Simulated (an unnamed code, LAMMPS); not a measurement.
# How settings change the result for amorphous polyacrylonitrile (as short chains C14N4H18) at 400 K (108 atoms), part 3 of 4

One fixed geometry of amorphous polyacrylonitrile (as short chains C14N4H18) at 400 K (108 atoms) is solved on a ladder of settings. A setting counts as converged where the r.m.s. difference of forces stays under 1 % of the r.m.s. force.

unnamed code; Kohn-Sham DFT, PBE+D4, PAW (set soft_2), plane waves.

The cell: 42 C, 12 N and 54 H. The network of contacts between molecules at the start is that of the classical potential that made the cell. The density was typed from a rule of thumb and may lie off the real one at this temperature. Only the Γ point is sampled in the main run, in a cell whose shortest periodic width is 10 Å.

So far. Step 7 (Functional LDA (no dispersion)): Forces differ from the reference by 246 meV/Å r.m.s., 20 % of their size; the pressure by -2.1 GPa and the gap by -0.24 eV. Step 8 (Dispersion D3(BJ)): Forces differ from the reference by 2.4 meV/Å r.m.s., 0.20 % of their size; the pressure by -0.099 GPa.

## Step 9: Charge +1 (smearing 0.025 eV, spin polarised)

One electron is taken out with the atoms held, which probes the frontier levels; spin is allowed. Besides, the occupations change to fermi-dirac smearing of 0.025 eV.

This step: Kohn-Sham DFT, PBE+D4, PAW (set soft_2), plane waves (unnamed code).

Input file input.yaml:

```yaml
crystal:
  lattice:
    - [10.45608, 0.0, 0.0]
    - [0.0, 10.45608, 0.0]
    - [0.0, 0.0, 10.45608]
  atoms:
    [... the 108 atom lines of step 3 ...]
total_charge: 1
kpoints:
  mp_grid: { grid: [1, 1, 1] }
hamiltonian:
  xc: pbe
  dispersion: d4
scf:
  occupations: { method: fermi_dirac, width: 0.025 }
  lower_state_search: "off"
output:
  forces: true
  stress: true
  populations: true
  dos:
    method: { smearing: { sigma: 0.15 } }
    de: 0.1
    projected: { site_lists: { C: [C], H: [H], "N": ["N"] } }
  eigenvalues: true
  write_density: true
  write_potential: true
  volumetric_format: npy
magnetization:
  spin_polarized: true
```

Launch:

```bash
$ dft run input.yaml --threads 4 --pin off --max-ram 8192MiB --backend cpu --events-out ev --progress --plain --runs-dir out
```

Numbers of over 12 decimals in the logs are rounded to 6 here.

What it wrote:

```text
[...]
Crystal: 108 atoms, lattice volume = 1143.159 Å³
Basis set: ecut = 420 eV, 22335 PW (Γ), exchange–correlation on 144×144×144 points (8 copies of the dense FFT grid, shifted against one another)
Bands: 249, of which v1, the nominal top of the filled ones, is band 141 counted from 1 (140 counted from 0)
Symmetry: 1 space group operations
[...]
k-points: 1
[...]
SCF iter   1: F=—  HF=-16064.866410 eV  |F-HF|=—  |Δ(HF+E_count)|=         —  Δρ=6.04e-2 (↑6.04e-2 ↓6.04e-2)  dr2=1.83e2  dr2_m=0.00e0  M=0.000 μB ∫|m|=0.000 μB  β_m=0.30  ethr=3.10e-3  ⟨swp⟩=6.0  Hψ=1152  notcnv=0  defer=20
[...]
spin=Collinear: Resta preconditioning applied to the charge; magnetization (m = ρ↑ − ρ↓) channel mixes plain (no charge-response kernel on spin).
SCF iter   2: F=—  HF=-16024.915012 eV  |F-HF|=—  |Δ(HF+E_count)|=    4.00e1  Δρ=3.85e-2 (↑3.85e-2 ↓3.85e-2)  dr2=6.80e1  dr2_m=0.00e0  M=0.000 μB ∫|m|=0.000 μB  β_m=0.50  ethr=3.10e-3  ⟨swp⟩=3.0  Hψ=437  notcnv=0  defer=102
SCF iter   3: F=—  HF=-16006.799712 eV  |F-HF|=—  |Δ(HF+E_count)|=    1.81e1  Δρ=1.80e-2 (↑1.80e-2 ↓1.80e-2)  dr2=2.20e1  dr2_m=0.00e0  M=0.000 μB ∫|m|=0.000 μB  β_m=0.44  ethr=3.10e-3  ⟨swp⟩=3.0  Hψ=441  notcnv=0  defer=103
[...]
SCF iter  26: F=-16001.691031 eV  HF=-16001.691031 eV  |F-HF|=2.25e-9  |Δ(HF+E_count)|=   1.01e-9  Δρ=3.82e-7 (↑1.95e-7 ↓3.82e-7)  dr2=3.23e-9  dr2_m=6.92e-10  M=0.796 μB ∫|m|=0.847 μB  β_m=0.56  ethr=2.49e-12  ⟨swp⟩=5.5  Hψ=1927  notcnv=0
SCF iter  27: F=-16001.691031 eV  HF=-16001.691031 eV  |F-HF|=3.71e-10  |Δ(HF+E_count)|=  3.40e-10  Δρ=1.88e-7 (↑1.42e-7 ↓1.88e-7)  dr2=6.30e-10  dr2_m=2.26e-10  M=0.796 μB ∫|m|=0.847 μB  ethr=1.15e-12  ⟨swp⟩=5.5  Hψ=1907  notcnv=0
SCF 1 converged in 27 iterations: F = -16001.691031 eV  dr2 = 6.30e-10
[...]
SCF converged after 27 iterations
Magnetization: 0.7958 μB (140.8979 up, 140.1021 down)
Absolute magnetization: 0.8469 μB (∫|ρ↑−ρ↓|, with the PAW one-centre terms)
[...]
Per-site moments (μB) at R_I (Å): [(0.00188763, 0.461805), (0.00458413, 0.450335), (0.00395053, 0.483843), (0.00150498, 0.480100), (0.0080112, 0.480100), [...]
Free energy (F): -16001.691031 eV
[...]
Internal energy: -16001.652956 eV  (E = F + TS)
E sigma→0 (E₀):  -16001.671994 eV
Entropy (-TS):   -0.038075 eV (-0.353 meV/atom)
Fermi energy:    -2.066841 eV
[...]
Σ components = -16001.691031   (vs F -16001.691031, Δ=0.00e0)
--- Forces (eV/Å), atoms counted from 1 ---
  atom   1  C      0.95439160    -2.18637244    -0.69802495
  atom   2  C      0.35449473    -0.26687211    -0.09951047
  atom   3  C     -0.05076432    -0.07972041     1.59358842
  atom   4  C     -1.56816520    -0.83328480     0.96969104
[...]
atom 108  H      1.05465332     1.80904035     0.24001193
  max |Σ_I F_I| component: 1.27e-5 eV/Å
--- Stress (GPa, compression-positive) ---
        2.143463      -1.838205       0.740906
       -1.838206       4.397222       1.527358
        0.740906       1.527359       5.823872
  P = ⅓ Tr σ = 4.1215 GPa (41.215 kbar)
--- Band table (eV) ---
[...]
--- Löwdin populations: 108 sites ---
  site symbol       q [e]    m [muB]
     0      C      4.4247     0.0086
     1      C      4.2279     0.0160
     2      C      4.0933     0.0118
[...]
107      H      0.8298    -0.0000
  spilling = 0.012724 (of n_electrons = 281.000000)
```

It took 38 s on 4 threads of Arm Neoverse V2, shared host; peak memory 1.8 GiB; 2.5 min of CPU time.

The program notes that spin was on with no starting moments.

Keys that differ from the reference: magnetization.spin_polarized = true, scf.lower_state_search = "off", scf.occupations.method = "fermi_dirac", scf.occupations.width = 0.025 and total_charge = 1.

Forces differ from the reference by 145 meV/Å r.m.s., 12 % of their size. It took 3.3 times the reference's time (shared host, so rough). The charged cell sits on a uniform background, and 4 levels, counted over both spins, are partly filled, with a moment of 0.80 μB; smearing, self-interaction or a start without moments can each leave the charge so.

Numbers from this run:

- free energy: -16001.6910 eV
- free energy per atom: -148.1638 eV/atom
- SCF cycles: 27
- pressure: 4.122 GPa
- r.m.s. force component: 1.187 eV/Å
- longest force: 5.638 eV/Å
- Fermi energy: -2.067 eV
- levels partly filled by over 2 per cent: 4
- total moment: 0.7958 μB
- absolute moment: 0.8469 μB
- spilling of the projection: 0.01272

Length of the force by element and coordination:

```csv
element,coordination,atoms,mean length of the force (eV/Å),spread,least,most
C,all,42,2.38,1.13,0.455,5.64
C,2,12,2.80,1.45,0.880,5.64
C,4,30,2.21,0.920,0.455,4.64
H,all,54,1.15,0.776,0.0976,3.48
N,all,12,1.77,1.38,0.232,4.53
```

Löwdin charges by element and coordination (they lack the spilled electrons, 0.033 e an atom on average):

```csv
element,coordination,atoms,mean charge (e),spread,least,most
C,all,42,-0.102,0.223,-0.445,0.239
C,2,12,0.218,0.0162,0.186,0.239
C,4,30,-0.231,0.111,-0.445,-0.0933
H,all,54,0.206,0.0234,0.151,0.258
N,all,12,-0.189,0.015,-0.203,-0.149
```

States in the cell by windows of 1 eV, zero at the Fermi level; the larger projections on atomic orbitals stand beside the total:

```csv
from (eV),to (eV),total up,total down,C p,N p,H s,C s
-10,-9,4.3,4.3,3.0,0.0,1.8,3.6
-9,-8,7.3,7.2,6.5,0.0,2.8,4.7
-8,-7,2.2,2.4,1.8,0.0,1.2,1.5
-7,-6,6.2,6.0,8.4,0.1,2.2,1.1
-6,-5,7.2,7.2,10.1,0.2,2.4,1.2
-5,-4,8.6,8.7,13.2,0.4,2.5,0.8
-4,-3,10.0,9.9,13.5,1.1,4.0,0.7
-3,-2,15.0,14.9,16.4,4.6,6.4,1.1
-2,-1,27.9,27.7,23.1,19.1,7.6,0.6
-1,0,23.6,23.6,22.8,15.8,6.9,0.4
0,1,0.5,1.0,0.8,0.4,0.2,0.0
1,5,0.0,0.0,0.0,0.0,0.0,0.0
```

Between -17 and -10 eV lie 56 more states.

The levels nearest the highest filled one (over half full), pooled over k-points and spins:

```csv
level less the highest filled one (eV),occupation
-0.0773,0.994
-0.0706,0.992
-0.049,0.98
-0.0415,0.973
-0.017,0.932
0,0.874
0.0751,0.257
6.03,0
6.05,0
6.21,0
6.22,0
6.26,0
```

Spin density in the bc plane at fractional x = 0.441, with atoms of C and N and H within 0.2 Å of it.

Ten even steps from '0' (-0.05 × 1e-2 e/Å³) to '9' (1.63 × 1e-2 e/Å³), each cell a mean:
```
00000000000000000000000000000
00000000000000000000000000000
00000000000000000000000000000
00000000000000000000000000000
00000013310000000000000000000
00000139920000000000000000000
00000287410000000000000000000
00000264100000000000000000000
00000121000000001100000000000
00000000000000000000000000000
00000000000000012100000000000
00000000000000000000000000000
00110000000000000000000000000
00221110000000000000000000000
00011122111000000000000000000
00000012211000000000000000000
00000000000000000000000000000
00000000000000000000000000000
00000000000000000000000000000
00001220000000000000000000000
00001561000000002210000000000
00001331000000002310000000000
00000000000000000000000000000
00000000000000100000000000000
```
Columns run along b (10.5 Å), rows up along c (10.5 Å). Atoms in or near the plane, at fractional coordinates: C at (0.27, 0.36), C at (0.25, 0.23), N at (0.25, 0.74), H at (0.09, 0.44), C at (0.83, 0.87), H at (0.79, 0.13), H at (0.97, 0.25), H at (0.57, 0.10), H at (0.39, 0.98).

Electrostatic potential energy in the bc plane at fractional x = 0.441, with atoms of C and N and H within 0.2 Å of it. With pseudopotentials it is smooth inside the atoms' cores, unlike the true potential.

Values in eV, 13 rows by 16 columns, each cell a mean:
```
  5   6   6   6   6   2 -14  -2   0   3   4   4   0  -6   0   4
  5   5   6   6   6   6   5   3  -2   2   4   3 -16 -40 -16   4
  5   5   5  -9 -13   4   6   5   4   5   5   4  -1 -13  -1   5
  5   5   3 -29 -34   0   6   6   6   6   6   6   5   5   5   5
  6   5   3  -6  -4   4   6   6  -2 -10   4   6   6   6   6   6
  6   5   4   2   3   5   6   6 -10 -23   2   6   6   6   6   6
  4  -6   0   1   2   4   5   6   5   4   6   6   6   6   6   6
  3 -15  -5  -9 -22  -7   2   4   5   6   6   5   5   4   5   5
  4   4   2 -15 -37 -16   2   4   5   5   5   5   4   2   3   3
 -1   4   2 -24 -31  -3   4   4   5   5   5   4   4   2  -3 -24
  4   5   1 -27 -23   1   4   5   4   4   4   4  -3  -2   2   1
  5   6  -1 -29  -8   4   5   4  -4 -22   3   3 -16  -8   3   4
  4   6   6   5   5   3  -8   1   1   0   4   4   3   3   3   3
```
Columns run along b (10.5 Å; values clipped at the 3rd and 97th percentile), rows up along c (10.5 Å). Atoms in or near the plane, at fractional coordinates: C at (0.27, 0.36), C at (0.25, 0.23), N at (0.25, 0.74), H at (0.09, 0.44), C at (0.83, 0.87), H at (0.79, 0.13), H at (0.97, 0.25), H at (0.57, 0.10), H at (0.39, 0.98).

## Step 10: What each setting buys

Differences are against the plane-wave reference (Kohn-Sham DFT, PBE+D4, PAW (set soft_2), plane waves), whose r.m.s. force component is 1.22 eV/Å. Energies are set beside the reference only for runs with its functional, potentials and electron count. Times are for 4 threads of Arm Neoverse V2, shared host. The reference's time includes grids, which some other runs skip.

```csv
run,"Δ force, r.m.s. (meV/Å)",share of r.m.s. force (%),Δ energy (meV/atom),Δ pressure (GPa),Δ gap (eV),cycles,time,host memory (GiB)
reference,-,-,-,-,-,10,12 s,1.1
functional RPBE+D4,91.4,7.48,-,0.510,0.0993,11,13 s,1.1
k-mesh 2×2×2,3.60,0.294,-0.119,-0.003,-0.0446,10,85 s,5.8
support functions medium,6.49,0.531,-3.70,-0.0317,-2.0e-4,14,75 s,1.8
functional LDA (no dispersion),246,20.1,-,-2.12,-0.245,11,9.3 s,1.0
dispersion D3(BJ),2.43,0.199,-,-0.0993,0,10,9.2 s,1.1
"charge +1 (smearing 0.025 eV, spin polarised)",145,11.9,-,-,-,27,38 s,1.8
```

## Step 11: The reference in detail

With the settings judged, the reference run is read for its physics.

Neighbours are counted within 1.34 Å (H-C), 1.85 Å (C-C), 1.62 Å (C-N).

Length of the force by element and coordination:

```csv
element,coordination,atoms,mean length of the force (eV/Å),spread,least,most
C,all,42,2.48,1.18,0.191,6.04
C,2,12,2.86,1.52,1.01,6.04
C,4,30,2.33,0.969,0.191,4.63
H,all,54,1.17,0.770,0.101,3.44
N,all,12,1.85,1.31,0.317,4.31
```

Löwdin charges by element and coordination (they lack the spilled electrons, 0.033 e an atom on average):

```csv
element,coordination,atoms,mean charge (e),spread,least,most
C,all,42,-0.113,0.221,-0.455,0.217
C,2,12,0.204,0.0104,0.182,0.217
C,4,30,-0.240,0.111,-0.455,-0.102
H,all,54,0.200,0.0233,0.142,0.243
N,all,12,-0.209,0.0116,-0.227,-0.187
```

Density of states as counts of states in windows of 1 eV (from the Fermi level), total and the larger projections:

```csv
from (eV),to (eV),total,C p,N p,H s,C s
-10,-9,9.2,3.7,0.0,1.8,3.4
-9,-8,10.4,4.6,0.0,2.1,3.4
-8,-7,5.3,2.3,0.0,1.3,1.6
-7,-6,16.3,11.3,0.2,2.8,1.5
-6,-5,13.1,9.5,0.2,2.1,0.9
-5,-4,16.7,12.4,0.5,2.6,0.8
-4,-3,23.0,15.0,1.7,4.8,0.9
-3,-2,33.3,17.6,5.7,7.2,1.0
-2,-1,57.6,23.6,21.1,7.2,0.6
-1,0,35.8,17.7,12.0,5.1,0.3
0,1,1.6,0.8,0.3,0.4,0.0
1,5,0.0,0.0,0.0,0.0,0.0
```

With fixed occupations the program's Fermi level is the highest filled level; weight inside the gap is the broadening of levels at its edges.

Between -17 and -10 eV lie 60 more states.

The levels nearest the highest filled one (over half full), pooled over k-points and spins:

```csv
level less the highest filled one (eV),occupation
-0.490,2
-0.470,2
-0.403,2
-0.303,2
-0.173,2
0,2
5.79,0
5.82,0
5.89,0
5.93,0
6.02,0
6.11,0
```

Valence density in the bc plane at fractional x = 0.441, with atoms of C and N and H within 0.2 Å of it. It is the smooth field of the valence electrons, not physical close to the nuclei.

Ten steps, logarithmic in the rise over the least value, from '_' (0.0 e/Å³) to '@' (3.6 e/Å³), each cell a mean:
```
..______________..::++####**++==--::..____..::--==--::::..
__________________..--++++++++++==::..__..::==**##**==::..
____________..........::--==++++==::..__..--**##%%##**--..
________..::------::......::--==--..____..--++##%%##**--..
______..::==**##**==::..__........______..::==**##**++--..
______..--**@@@@@@**--..__________________..::--====--..__
______::==##@@@@@@**--..____..........______............__
______::==**%%%%##++--..__..::======--..__________________
..____..--++****++--::__..::==**####++--..______________..
....__..::--====--::..__..--++%%@@%%**--..____________....
........::::::::....____..::++##%%##++--..____________....
..::--------::::....______..--==++==--::______________....
::==****++++====----::..____....::::..__________________..
::==####**********++==--..____________________........__..
..--==++++**##%%%%##**++::..________________..::----::....
::..::::--++##%%%%%%**==::..________________..--======--::
--::....::++##%%%%##++--..__________________..--==++++**++
++::....--++##%%%%**==::____________________..--==++**####
==::..::==**%%%%##**--..________________....--======++****
::....::++##%%%%##++::..__....::--::......--++**++==------
..__..--++%%@@%%**==::..__..--==**++--::::==##%%**==::....
......--++##%%##++--......::==**%%##==::::--**##++--::::..
::....::--++**++--::::------==++****==::..::------::::::::
....____..::::::::::==****++======--::..__....::::::::::::
```
Columns run along b (10.5 Å), rows up along c (10.5 Å). Atoms in or near the plane, at fractional coordinates: C at (0.27, 0.36), C at (0.25, 0.23), N at (0.25, 0.74), H at (0.09, 0.44), C at (0.83, 0.87), H at (0.79, 0.13), H at (0.97, 0.25), H at (0.57, 0.10), H at (0.39, 0.98).

(Part 3 of 4 ends here.)

[Logs are printed without paths, hosts, clocks, repeated set-up lines and the standing remarks that a program may print on its own settings, such as how far it seeks lower states.]

[Hosts, paths, dates, database ids (printed as entryN), source tags and the programs' standing remarks are cut or masked in the printed files.]
